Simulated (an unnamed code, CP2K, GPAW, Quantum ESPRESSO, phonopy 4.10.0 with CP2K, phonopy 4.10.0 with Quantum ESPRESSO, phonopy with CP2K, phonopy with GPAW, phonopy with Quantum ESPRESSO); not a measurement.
**BH3 (Pm-3m): bases and programs for finite displacements**

Aim: the phonons of BH3 (Pm-3m) from the forces of several programs and bases.

Calculated with Quantum ESPRESSO 7.5; DFT LDA, scalar-relativistic, plane waves, PseudoDojo norm-conserving pseudopotentials (first level).

The structure was built from a prototype and need not be the compound's stable phase.

## 1. The starting structure

It takes space group Pm-3m (No. 221, cubic). The conventional cell has a = 3.298 Å, b = 3.298 Å, c = 3.298 Å, α = 90.00°, β = 90.00°, γ = 90.00°. Nearest to B lie 6 H at 1.65 Å. Nearest to H lie 2 B at 1.65 Å. Farther neighbours are not listed.

## 2. A probe with smearing

A cheap run with smearing and empty bands tells whether the crystal has a gap, which sets the smearing width and the k meshes later on.

This step: DFT LDA, scalar-relativistic, plane waves, PAW; PAW set soft_1 (unnamed code).

input.yaml reads:

```yaml
crystal:
  lattice:
    - [3.298, 0.0, 0.0]
    - [0.0, 3.298, 0.0]
    - [0.0, 0.0, 3.298]
  atoms:
    - { symbol: B, position: [0.0, 0.0, 0.0] }
    - { symbol: H, position: [0.5, 0.0, 0.0] }
    - { symbol: H, position: [0.0, 0.5, 0.0] }
    - { symbol: H, position: [0.0, 0.0, 0.5] }
kpoints:
  mp_grid: { grid: [6, 6, 6] }
hamiltonian:
  xc: lda
  pseudopotentials: { kind: paw, paw: { folder: soft_1 }, xc_functional: pbe }
scf:
  occupations: { method: gaussian, width: 0.1 }
output:
  forces: true
  stress: true
  eigenvalues: true
```

Run with:

```bash
dft run input.yaml --threads 4 --pin off --max-ram 9216MiB --backend cpu --events-out ev --progress --plain --runs-dir out
```

Numbers of over 12 decimals in the logs are rounded to 6 here.

Log:

```text
Engine: dft, x86_64-unknown-linux-gnu
Pseudopotentials: kind: paw
Pseudopotential: B, paw, valence charge 3, recommended cutoff 420 eV (normal), soft_1/B.paw
Pseudopotential: H, paw, valence charge 1, recommended cutoff 420 eV (normal), soft_1/H.paw
Functional definition: SPW92
  exchange = slater_x
  correlation = pw_c
Crystal: 4 atoms, lattice volume = 35.872 Å³
Basis set: ecut = 420 eV, 739 PW (Γ)
Bands: 7, of which v1, the nominal top of the filled ones, is band 3 counted from 1 (2 counted from 0)
Symmetry: 48 space group operations
Space group: Pm-3m (ITA 221), of the structure as read, at distance tolerance 3.3e-5 Å
k-points: 20 of 216
Non-local potential: B, projectors of the file, l = 0: 2, l = 1: 2, l = 2: 1
Non-local potential: H, projectors of the file, l = 0: 2, l = 1: 1
PAW form: soft (Blöchl's): semilocal exchange-correlation on the pseudo side does not see the compensation charge
[...]
E_smearing   = -0.006450  (= −TS)
  E_closure    = 0.000000  (closes the sum)
  Σ components = -193.530473   (vs F -193.530473, Δ=0.00e0)
--- Forces (eV/Å), atoms counted from 1 ---
  atom   1  B     -0.00000000     0.00000000     0.00000000
  atom   2  H     -0.00000000    -0.00000000     0.00000000
  atom   3  H      0.00000000     0.00000000    -0.00000000
  atom   4  H      0.00000000     0.00000000     0.00000000
  max |Σ_I F_I| component: 3.44e-31 eV/Å
--- Stress (GPa, compression-positive) ---
      -23.586713      -0.000000      -0.000000
       -0.000000     -23.586713       0.000000
        0.000000       0.000000     -23.586713
  P = ⅓ Tr σ = -23.5867 GPa (-235.867 kbar)
--- Band table (eV; the first three rows and the last of 20) ---
  k-point 0: bands = ["-10.4196", "0.5876", "0.5876", "1.6127", "1.6127", "1.6127", "6.7972"]
  k-point 1: bands = ["-10.1392", "-2.0030", "0.6930", "1.7484", "1.7484", "4.0707", "7.5969"]
  k-point 2: bands = ["-9.3764", "-4.5178", "0.9180", "2.0452", "2.0452", "5.9813", "9.2335"]
  k-point 19: bands = ["-4.4364", "-4.4364", "-4.4364", "-3.7752", "6.5410", "6.5410", "6.5410"]
[key lines of the parts left out:]
SCF converged after 7 iterations
Free energy (F): -193.530473 eV
Fermi energy:    -1.192638 eV
```

The job ended after 0.29 s (4 threads of Intel Xeon Platinum 8223CL at 3.00GHz (Skylake/Cascade Lake), shared host; peak memory 0.31 GiB; 0.64 s of CPU time).

Numbers from this step:

```
pressure          : -23.59 GPa
volume per atom   : 8.968 Å³
gap on the k-mesh : 0 eV
```

No gap opens on this mesh, so smearing is kept; the start stands at -24 GPa.

## 3. Relaxing the cell, Quantum ESPRESSO LDA

A level has its own equilibrium cell, which is sought here; levels that aren't relaxed below take the first one's cell. Plane waves with PseudoDojo NC potentials: the basis doesn't move with the atoms and converges with the cutoff.

This step: DFT LDA, scalar-relativistic, plane waves, PseudoDojo norm-conserving pseudopotentials (Quantum ESPRESSO 7.5).

relax.py reads:

```python
import os
import numpy as np
from ase.io import read, write
from ase.calculators.espresso import Espresso, EspressoProfile
from ase.constraints import FixSymmetry
from ase.optimize import BFGS
from ase.filters import FrechetCellFilter

def calculator(label):
    return Espresso(profile=EspressoProfile(command='mpirun -n 4 pw.x -nk 4', pseudo_dir=os.path.abspath('pseudo')), directory=label,
                    pseudopotentials={'B': 'B.upf', 'H': 'H.upf'}, kpts=(12, 12, 12),
                    input_data=dict(ecutwfc=79.0, ecutrho=316.0, occupations='smearing', smearing='fd', degauss=0.00735, conv_thr=1e-10,
                                    mixing_beta=0.7, electron_maxstep=200, tprnfor=True, tstress=True))

atoms = read('POSCAR')
atoms.set_constraint(FixSymmetry(atoms, symprec=1e-3))
atoms.calc = calculator('relax')
opt = BFGS(FrechetCellFilter(atoms), trajectory='relax.traj')
if not opt.run(fmax=0.002, steps=80):
    raise RuntimeError('relaxation not converged')
print('cell', atoms.cell.cellpar().round(4), 'volume per atom', round(atoms.get_volume() / len(atoms), 4))
```

POSCAR reads:

```
B  H 
 1.0000000000000000
     3.2980000000000000    0.0000000000000000    0.0000000000000000
     0.0000000000000000    3.2980000000000000    0.0000000000000000
     0.0000000000000000    0.0000000000000000    3.2980000000000000
 B   H  
   1   3
Direct
  0.0000000000000000  0.0000000000000000  0.0000000000000000
  0.4999999999999999  0.0000000000000000  0.0000000000000000
  0.0000000000000000  0.4999999999999999  0.0000000000000000
  0.0000000000000000  0.0000000000000000  0.4999999999999999
```

Run with:

```bash
python relax.py
```

Log:

```text
[clock times left out]
Step          Energy          fmax
BFGS:    0     -124.223509        1.301552
BFGS:    1     -124.295374        1.277583
BFGS:    2     -124.975907        0.981199
BFGS:    3     -125.456563        0.610756
BFGS:    4     -125.691434        0.159410
BFGS:    5     -125.705683        0.024689
BFGS:    6     -125.706060        0.000865
cell [ 2.7826  2.7826  2.7826 90.     90.     90.    ] volume per atom 5.3862
```

Relaxation path:

```tsv
step	energy less that of the first step (eV)	volume (Å³)
1	0.0000	35.87
2	-0.0719	35.37
3	-0.7524	30.45
4	-1.2331	26.21
5	-1.4679	22.56
6	-1.4822	21.39
7	-1.4826	21.54
```

```tsv
cell as run	before	after	change
a (Å)	3.298	2.783	-15.6 %
b (Å)	3.298	2.783	-15.6 %
c (Å)	3.298	2.783	-15.6 %
volume (Å³/atom)	8.97	5.39	-39.9 %
```

Final coordinates:

```
CELL_PARAMETERS angstrom
2.78257 0.00000 0.00000
0.00000 2.78257 0.00000
0.00000 0.00000 2.78257
ATOMIC_POSITIONS crystal
B 0.00000 0.00000 0.00000
H 0.50000 0.00000 0.00000
H 0.00000 0.50000 0.00000
H 0.00000 0.00000 0.50000
```

Numbers from this step:

* volume per atom: 5.386 Å³

The cutoff is raised for this step, since the stress converges more slowly than the forces and a low one would shrink the cell.

## 4. Forces on displaced supercells, Quantum ESPRESSO LDA (own cell)

Moving one atom of a 2×2×2 supercell by 0.02 Å and reading all forces gives a row of force constants; symmetry keeps the number of cells small.

forces.py reads:

```python
import os
import numpy as np
from ase.io import read, write
from ase.calculators.espresso import Espresso, EspressoProfile
from glob import glob

def calculator(label):
    return Espresso(profile=EspressoProfile(command='mpirun -n 4 pw.x -nk 4', pseudo_dir=os.path.abspath('pseudo')), directory=label,
                    pseudopotentials={'B': 'B.upf', 'H': 'H.upf'}, kpts=(5, 5, 5),
                    input_data=dict(ecutwfc=68.0, ecutrho=272.0, occupations='smearing', smearing='fd', degauss=0.00735, conv_thr=1e-10,
                                    mixing_beta=0.7, electron_maxstep=200, tprnfor=True, tstress=False))

forces = []
for name in sorted(glob('POSCAR-*')):
    atoms = read(name, format='vasp')
    atoms.calc = calculator(name.replace('POSCAR', 'disp'))
    forces.append(atoms.get_forces())
    print(name, 'energy', round(atoms.get_potential_energy(), 6), 'eV  largest force', round(float(abs(forces[-1]).max()), 5), 'eV/A', flush=True)
np.save('forces.npy', np.array(forces))
```

POSCAR reads:

```
B  H 
 1.0000000000000000
     2.7825746999999987    0.0000000000000000    0.0000000000000000
     0.0000000000000000    2.7825746999999987    0.0000000000000000
     0.0000000000000000    0.0000000000000000    2.7825746999999987
 B   H  
   1   3
Direct
  0.0000000000000000  0.0000000000000000  0.0000000000000000
  0.5000000000000000  0.0000000000000000  0.0000000000000000
  0.0000000000000000  0.5000000000000000  0.0000000000000000
  0.0000000000000000  0.0000000000000000  0.5000000000000000
```

displace.py reads:

```python
import phonopy
from phonopy.interface.calculator import read_crystal_structure, write_supercells_with_displacements

cell, info = read_crystal_structure('POSCAR', interface_mode='vasp')
ph = phonopy.Phonopy(cell, supercell_matrix=[2, 2, 2], primitive_matrix='P')
ph.generate_displacements(distance=0.02)
write_supercells_with_displacements('vasp', ph.supercell, ph.supercells_with_displacements)
ph.save('phonopy_disp.yaml')
print(len(ph.supercells_with_displacements), 'displaced supercells of', len(ph.supercell), 'atoms')
```

Run with:

```bash
python displace.py
python forces.py
```

Log:

```text
POSCAR-001 energy -1005.53856 eV  largest force 0.23018 eV/A
POSCAR-002 energy -1005.539766 eV  largest force 0.12253 eV/A
```

The largest force components lie between 0.12 and 0.23 eV/Å.

## 5. From forces to phonons, Quantum ESPRESSO LDA (own cell)

Forces over shifts give the constants, symmetry fills in the rest, and the drift of the forces is removed so that the acoustic modes vanish at Γ. Only wavevectors that fit the supercell are exact.

phonons.py reads:

```python
import numpy as np
import phonopy

ph = phonopy.load('phonopy_disp.yaml', produce_fc=False, is_nac=False)
f = np.load('forces.npy')
ph.forces = f - f.mean(axis=1, keepdims=True)
ph.produce_force_constants()
ph.symmetrize_force_constants()
ph.run_mesh([2, 2, 2], is_gamma_center=True)
for q, w, x in zip(ph.mesh.qpoints, ph.mesh.weights, ph.mesh.frequencies):
    print('q', np.round(q, 4), 'weight', w, 'THz', np.round(x, 3))
ph.run_mesh([15, 15, 15], is_gamma_center=True)
ph.run_thermal_properties(temperatures=[100, 300], cutoff_frequency=0.05)
for t, F, S, C in zip(*ph.thermal_properties.thermal_properties):
    print(f'T {t:.0f} K  F {F:.3f} kJ/mol  S {S:.3f} J/K/mol  Cv {C:.3f} J/K/mol')
```

Run with:

```bash
python phonons.py
```

Log:

```text
q [0. 0. 0.] weight 1 THz [ 0.     0.     0.    12.231 12.231 12.231 18.773 18.773 18.773 48.373
 48.373 48.373]
q [-0.5  0.   0. ] weight 3 THz [ 6.307  6.307 15.567 15.567 18.608 19.683 25.213 25.213 25.429 47.065
 47.065 48.858]
q [-0.5 -0.5  0. ] weight 3 THz [ 7.475 11.872 19.407 19.407 24.351 24.351 25.314 25.314 26.958 33.006
 45.827 58.927]
q [-0.5 -0.5 -0.5] weight 1 THz [12.497 12.497 12.497 23.503 23.503 23.503 30.993 30.993 30.993 37.43
 37.43  63.736]
T 100 K  F 62.154 kJ/mol  S 1.347 J/K/mol  Cv 4.129 J/K/mol
T 300 K  F 60.228 kJ/mol  S 20.840 J/K/mol  Cv 38.647 J/K/mol
```

Worked out from the results:

| Property | Result |
| --- | --- |
| share of modes beyond 3i cm⁻¹ on the dense interpolated mesh | 0 |
| lowest frequency on the path | 0 cm⁻¹ |
| highest optical zone-centre mode (no LO-TO term) | 1614 cm⁻¹ |
| lowest optical zone-centre mode | 408.0 cm⁻¹ |
| lowest mode on the q mesh (acoustic ones at the zone centre apart) | 210.4 cm⁻¹ |

No LO-TO term; unit eigenvectors of the mass-weighted matrix. The modes at Γ (shares of kinetic energy by element, %):

```tsv
mode	frequency (cm⁻¹)	symmetry	B %	H %
1	0.0	T1u	78	22
2	0.0	T1u	78	22
3	0.0	T1u	78	22
4	408.0	T1u	21	79
5	408.0	T1u	21	79
6	408.0	T1u	21	79
7	626.2	T2u	0	100
8	626.2	T2u	0	100
9	626.2	T2u	0	100
10	1613.5	T1u	1	99
11	1613.5	T1u	1	99
12	1613.5	T1u	1	99
```

Displacements in mode 6 (408.0 cm⁻¹), the largest set to 1:
```
B1   0.00 -0.25  0.09
H2   0.00  1.00 -0.38
H3   0.00  0.64 -0.38
H4   0.00  1.00 -0.24
```

Displacements in mode 11 (1613.5 cm⁻¹), the largest set to 1:
```
B1   0.00 -0.03  0.00
H2   0.00 -0.35  0.04
H3   0.00  1.00  0.04
H4   0.00 -0.35 -0.12
```

Frequencies (cm⁻¹) at each irreducible wavevector; negative means imaginary. Frequencies by wavevector:

```tsv
q (fractions)	star	mode 1	mode 2	mode 3	mode 4	mode 10	mode 11	mode 12
0 0 0	1	0	0	0	408	1614	1614	1614
-0.5 0 0	3	210.4	210.4	519.2	519.2	1570	1570	1630
-0.5 -0.5 0	3	249.3	396	647.3	647.3	1101	1529	1966
-0.5 -0.5 -0.5	1	416.9	416.9	416.9	784	1249	1249	2126
```

Phonopy, no LO-TO term. Phonon branches along the path, in cm⁻¹:

```tsv
point	branch 1	branch 2	branch 3	branch 4	branch 9	branch 10	branch 11	branch 12
Γ	0	0	0	408	626	1614	1614	1614
halfway	170	170	442	488	717	1595	1595	1621
X	210	210	519	519	848	1570	1570	1630
halfway	233	478	515	637	1022	1200	1553	1873
M	249	396	647	647	899	1101	1529	1966
halfway	210	398	488	554	909	1359	1577	1799
Γ	0	0	0	408	626	1614	1614	1614
halfway	452	452	528	553	912	1378	1378	1920
R	417	417	417	784	1034	1248	1248	2126
halfway	499	513	548	552	1014	1211	1394	1988
X	210	210	519	519	848	1570	1570	1630
jump to R	417	417	417	784	1034	1248	1248	2126
halfway	407	547	547	580	1068	1088	1379	2059
M	249	396	647	647	899	1101	1529	1966
```

The phonon density of states has structure finer than the step of the table below, so its rows give means over 50 cm⁻¹, whole bins alone (the curve runs from -10 to 2198 cm⁻¹). Peaks (cm⁻¹: height): B 239.9: 0.00584, 614.8: 0.00728, 739.8: 0.00711; H 545.4: 0.0145, 850.9: 0.00883, 1545.1: 0.00775, 1947.8: 0.00334.

Phonopy on the run's constants, 21x21x21 mesh, Gaussian sigma 15.8 cm-1. Phonon density of states against wavenumber; means over each step; values in 1/cm⁻¹/cell:

```tsv
wavenumber (cm⁻¹)	B	H
50	6.1e-5	1.6e-5
100	2.9e-4	6.0e-5
150	9.4e-4	1.2e-4
200	0.00350	2.3e-4
250	0.00540	2.8e-4
300	0.00429	3.4e-4
350	0.00380	5.6e-4
400	0.00386	0.00279
450	0.00405	0.00798
500	0.00408	0.0110
550	0.00515	0.0141
600	0.00628	0.0134
650	0.00520	0.00845
700	0.00539	0.00706
750	0.00573	0.00852
800	0.00120	0.00784
850	1.9e-4	0.00839
900	1.6e-4	0.00767
950	1.1e-4	0.00760
1000	7.2e-5	0.00802
1050	2.7e-5	0.00631
1100	1.2e-6	0.00256
1150	2.3e-6	0.00198
1200	1.0e-5	0.00286
1250	1.0e-5	0.00280
1300	1.0e-5	0.00288
1350	1.1e-5	0.00303
1400	2.0e-5	0.00343
1450	2.0e-5	0.00403
1500	3.1e-5	0.00544
1550	4.0e-5	0.00722
1600	2.0e-5	0.00316
1650	3.4e-7	0.00102
1700	0	0.00142
1750	0	0.00180
1800	0	0.00216
1850	0	0.00254
1900	0	0.00297
1950	0	0.00322
2000	0	0.00238
2050	0	0.00157
2100	0	7.7e-4
2150	0	7.3e-5
```

The lowest mode on the 2×2×2 mesh, acoustic ones at Γ apart, lies at 210 cm⁻¹.

## 6. Displaced cells, CP2K LDA DZVP-MOLOPT-SR-GTH

Gaussian orbitals (DZVP-MOLOPT-SR-GTH) carry the states and a plane-wave grid the density; both limit the forces.

This step: DFT LDA, Gaussian and plane waves, DZVP-MOLOPT-SR-GTH basis, GTH pseudopotentials (CP2K 2026.2).

forces.py reads:

```python
import os
import numpy as np
from ase.io import read, write
from ase.units import Rydberg
from ase.calculators.cp2k import CP2K
from glob import glob

INP = '''&FORCE_EVAL
 &DFT
  &XC
   &XC_FUNCTIONAL PADE
   &END
  &END
  &MGRID
   REL_CUTOFF 60
  &END
  &QS
   EPS_DEFAULT 1E-12
  &END
  &KPOINTS
   SCHEME MONKHORST-PACK 2 2 2
   GAMMA_CENTERED T
  &END
  &SCF
   EPS_SCF 2E-8
   SCF_GUESS ATOMIC
   ADDED_MOS 64
   &DIAGONALIZATION
   &END
   &MIXING
    METHOD BROYDEN_MIXING
    ALPHA 0.2
    NBUFFER 10
   &END
   &SMEAR
    METHOD FERMI_DIRAC
    ELECTRONIC_TEMPERATURE 1160
   &END
  &END
 &END
&END'''

def calculator(label):
    return CP2K(command='mpirun -n 4 cp2k.psmp -s', label=label, xc=None, basis_set='DZVP-MOLOPT-SR-GTH', basis_set_file='BASIS_MOLOPT',
                potential_file='GTH_POTENTIALS', pseudo_potential='GTH-PADE', cutoff=800 * Rydberg, max_scf=200,
                stress_tensor=False, print_level='MEDIUM', inp=INP)

forces = []
for name in sorted(glob('POSCAR-*')):
    atoms = read(name, format='vasp')
    atoms.calc = calculator(name.replace('POSCAR', 'disp'))
    forces.append(atoms.get_forces())
    print(name, 'energy', round(atoms.get_potential_energy(), 6), 'eV  largest force', round(float(abs(forces[-1]).max()), 5), 'eV/A', flush=True)
    atoms.calc.close()
np.save('forces.npy', np.array(forces))
```

POSCAR is that of step 4.

displace.py is that of step 4.

Run with:

```bash
python displace.py
python forces.py
```

Log:

```text
POSCAR-001 energy -981.530026 eV  largest force 0.2795 eV/A
POSCAR-002 energy -981.531744 eV  largest force 0.11947 eV/A
```

Worked out from the results:

```
net force left over, by displaced cell : 5.00e-5, 0 eV/Å
```

The largest force components lie between 0.12 and 0.28 eV/Å.

## 7. From forces to phonons, CP2K LDA DZVP-MOLOPT-SR-GTH

phonons.py is that of step 5.

Run with:

```bash
python phonons.py
```

Log:

```text
q [0. 0. 0.] weight 1 THz [-0.     0.     0.    20.416 20.416 20.416 21.597 21.597 21.597 52.433
 52.433 52.433]
q [-0.5  0.   0. ] weight 3 THz [ 7.587  7.587 17.505 19.877 20.966 20.966 22.888 26.444 26.444 32.668
 51.641 51.641]
q [-0.5 -0.5  0. ] weight 3 THz [ 9.872 17.392 20.142 20.142 23.146 23.146 26.533 26.533 27.585 29.27
 50.843 54.983]
q [-0.5 -0.5 -0.5] weight 1 THz [17.188 17.188 17.188 22.753 22.753 22.753 25.542 25.542 29.439 29.439
 29.439 58.567]
T 100 K  F 63.363 kJ/mol  S 1.147 J/K/mol  Cv 3.409 J/K/mol
T 300 K  F 61.718 kJ/mol  S 18.288 J/K/mol  Cv 36.207 J/K/mol
```

Worked out from the results:

```yaml
highest_optical_zone_centre_mode_no_lo_to_term: 1749 cm⁻¹
lowest_optical_zone_centre_mode: 681.0 cm⁻¹
lowest_mode_on_the_q_mesh_acoustic_ones_at_the_zone_centre_apart: 253.1 cm⁻¹
```

No LO-TO term; unit eigenvectors of the mass-weighted matrix. The modes at Γ (shares of kinetic energy by element, %):

```tsv
mode	frequency (cm⁻¹)	symmetry	B %	H %
1	0.0	T1u	78	22
2	0.0	T1u	78	22
3	0.0	T1u	78	22
4	681.0	T2u	0	100
5	681.0	T2u	0	100
6	681.0	T2u	0	100
7	720.4	T1u	19	81
8	720.4	T1u	19	81
9	720.4	T1u	19	81
10	1749.0	T1u	3	97
11	1749.0	T1u	3	97
12	1749.0	T1u	3	97
```

Displacements in mode 4 (681.0 cm⁻¹), the largest set to 1:
```
B1   0.00  0.00  0.00
H2   0.00 -1.00 -0.10
H3  -0.02  0.00  0.10
H4   0.02  1.00  0.00
```

Displacements in mode 12 (1749.0 cm⁻¹), the largest set to 1:
```
B1   0.00 -0.06  0.01
H2   0.00 -0.20  0.03
H3   0.00  1.00  0.03
H4   0.00 -0.20 -0.16
```

Frequencies (cm⁻¹) at each irreducible wavevector; negative means imaginary. Frequencies by wavevector:

```tsv
q (fractions)	star	mode 1	mode 2	mode 3	mode 4	mode 10	mode 11	mode 12
0 0 0	1	0	0	0	681	1749	1749	1749
-0.5 0 0	3	253.1	253.1	583.9	663	1090	1723	1723
-0.5 -0.5 0	3	329.3	580.1	671.9	671.9	976.4	1696	1834
-0.5 -0.5 -0.5	1	573.3	573.3	573.3	759	982	982	1954
```

Phonopy, no LO-TO term. The phonon branches at the labelled points (cm⁻¹):

```tsv
point	branch 1	branch 2	branch 3	branch 4	branch 9	branch 10	branch 11	branch 12
Γ	0	0	0	681	720	1749	1749	1749
halfway	190	190	351	672	793	1482	1737	1737
X	253	253	584	663	882	1090	1723	1723
halfway	301	469	634	645	935	1076	1710	1756
M	329	580	672	672	920	976	1696	1834
halfway	260	366	476	659	870	1345	1722	1724
Γ	0	0	0	681	720	1749	1749	1749
halfway	442	442	540	653	886	1373	1373	1874
R	573	573	573	759	982	982	982	1954
halfway	498	533	626	645	944	1071	1400	1907
X	253	253	584	663	882	1090	1723	1723
jump to R	573	573	573	759	982	982	982	1954
halfway	553	577	634	634	940	979	1280	1947
M	329	580	672	672	920	976	1696	1834
```

Phonopy on the run's constants, 21x21x21 mesh, Gaussian sigma 14.5 cm-1. Table of phonon density of states by wavenumber; read off at these points; values in 1/cm⁻¹/cell:

```tsv
wavenumber (cm⁻¹)	B	H
0.0	1.0e-5	0
50.0	7.8e-5	2.4e-5
100.0	3.2e-4	8.2e-5
150.0	7.8e-4	1.9e-4
200.0	0.00162	3.6e-4
250.0	0.00378	6.9e-4
300.0	0.00570	8.9e-4
309.7	0.00587	8.8e-4
350.0	0.00519	8.8e-4
400.0	0.00430	9.3e-4
450.0	0.00397	0.00105
500.0	0.00389	0.00126
550.0	0.00415	0.00215
600.0	0.00464	0.0106
629.5	0.00499	0.0144
650.0	0.00444	0.0169
700.0	0.00762	0.0247
706.2	0.00882	0.0272
719.0	0.0101	0.0254
750.0	0.00677	0.0126
800.0	4.5e-4	0.00759
850.0	3.2e-4	0.0122
885.3	2.9e-4	0.0189
900.0	2.9e-4	0.0178
950.0	1.4e-4	0.0133
1000.0	1.3e-4	0.00292
1050.0	1.6e-4	0.00239
1100.0	2.0e-4	0.00386
1150.0	1.4e-4	0.00266
1200.0	1.2e-4	0.00219
1250.0	9.0e-5	0.00156
1300.0	8.9e-5	0.00179
1350.0	7.0e-5	0.00136
1400.0	6.2e-5	0.00143
1450.0	7.0e-5	0.00159
1500.0	7.1e-5	0.00173
1550.0	8.0e-5	0.00191
1600.0	1.2e-4	0.00315
1650.0	1.1e-4	0.00299
1700.0	1.8e-4	0.00514
1750.0	1.8e-4	0.00646
1800.0	8.0e-5	0.00433
1850.0	4.6e-5	0.00361
1900.0	3.0e-5	0.00322
1950.0	1.0e-5	0.00292
2000.0	0	8.4e-6
```

The highest mode goes from 2126 cm⁻¹ in the first level to 1955 cm⁻¹ in the same cell.

(Part 1 of 2 ends here.)

[Host names and launcher messages were left out of these logs when they were recorded.]

[Logs are printed without paths, hosts, clocks, repeated set-up lines and the standing remarks that a program may print on its own settings, such as how far it seeks lower states.]

[Hosts, paths, dates, database ids (printed as entryN), source tags and the programs' standing remarks are cut or masked in the printed files.]
